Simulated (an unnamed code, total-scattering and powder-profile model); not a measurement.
# What does this PDF say?

The sample is crystalline Si2Ni2Bi. Simulated PDF in the usual small-box form: Gaussian pair peaks weighted by bi bj/⟨b⟩² (atomic numbers for X-rays), the baseline −4πρ₀r, resolution damping and a Fourier cut at Qmax. Settings: X-ray weights (bi = Z), Uiso Bi 0.0044, Ni 0.0073, Si 0.0082 Å², Qmax 25 Å⁻¹, Qdamp 0.03 Å⁻¹, Qbroad 0 Å⁻¹, δ₂ 2 Å², r up to 12.0 Å.

r in Å, G in Å⁻²: 1.00 -0.8, 1.20 -1.0, 1.40 -1.2, 1.60 -1.3, 1.80 -1.5, 2.00 -1.6, 2.20 -0.8, 2.40 -0.5, 2.60 -2.1, 2.80 -0.8, 3.00 6.5, 3.20 5.0, 3.40 -1.9, 3.60 -2.3, 3.80 -2.8, 4.00 3.6, 4.20 -1.5, 4.40 -3.2, 4.60 -1.8, 4.80 -2.6, 5.00 3.2, 5.20 2.3, 5.40 3.9, 5.60 4.0, 5.80 -0.4, 6.00 -3.5, 6.20 -2.0, 6.40 1.9, 6.60 0.8, 6.80 -3.9, 7.00 -4.3, 7.20 -1.4, 7.40 0.0, 7.60 0.8, 7.80 2.4, 8.00 6.1, 8.20 -0.7, 8.40 1.5, 8.60 2.5, 8.80 -2.2, 9.00 -0.4, 9.20 -2.6, 9.40 -2.3, 9.60 -3.4, 9.80 -0.9, 10.00 -1.7, 10.20 8.4, 10.40 4.1, 10.60 -5.5, 10.80 -0.7, 11.00 3.7, 11.20 1.3, 11.40 1.1, 11.60 -5.9, 11.80 -3.1, 12.00 -4.5

Q: Which pairs make the first peaks, at what distances and how many?

| maximum (Å) | G (Å⁻²) | heaviest pairs near it |
| --- | --- | --- |
| 2.31 | 0.1 | Ni–Si 2.315 Å, 4 per Ni on average |
| 3.09 | 10.5 | Bi–Ni 3.094 Å, 8 per Bi on average; Bi–Si 3.096 Å, 8 per Bi on average |
| 4.03 | 4.0 | Bi–Bi 4.032 Å, 4 per Bi on average; Ni–Ni 4.032 Å, 4 per Ni on average; Ni–Si 4.086 Å, 4 per Ni on average |

Weights bi bj/⟨b⟩² an atom pair: Bi–Bi 6.18, Bi–Ni 2.08, Bi–Si 1.04, Ni–Ni 0.70, Ni–Si 0.35, Si–Si 0.18.

Further pairs under 3.3 Å, not among the heaviest above: Si–Si 2.416 Å, 1 per Si; Ni–Ni 2.851 Å, 4 per Ni.

Below the shortest distance G follows −4πρ₀r with ρ₀ = 0.0655 Å⁻³, a slope of -0.824 Å⁻³. The cut at Qmax adds ripples of period 2π/Qmax = 0.25 Å.

The structure:

Space group I4/mmm (no. 139), a = 4.0320 Å, c = 9.3856 Å.

| site | atom | x | y | z |
| --- | --- | --- | --- | --- |
| 2a | Bi | 0 | 0 | 0 |
| 4d | Ni | 1/2 | 0 | 1/4 |
| 4e | Si | 1/2 | 1/2 | 0.1287 |

A made-up structure: cell and coordinates come from a PBEsol relaxation of a made-up starting structure.

Cost of the run (unnamed code, cell relaxation, PBEsol, spin-polarised, Si2Ni2Bi, 5 atoms, k-mesh 10×10×10, cutoff 420 eV): 48 s of wall time on 4 threads of Intel Xeon Platinum 8488C (Sapphire Rapids), shared host.

[A formula made up here can match a known compound.]
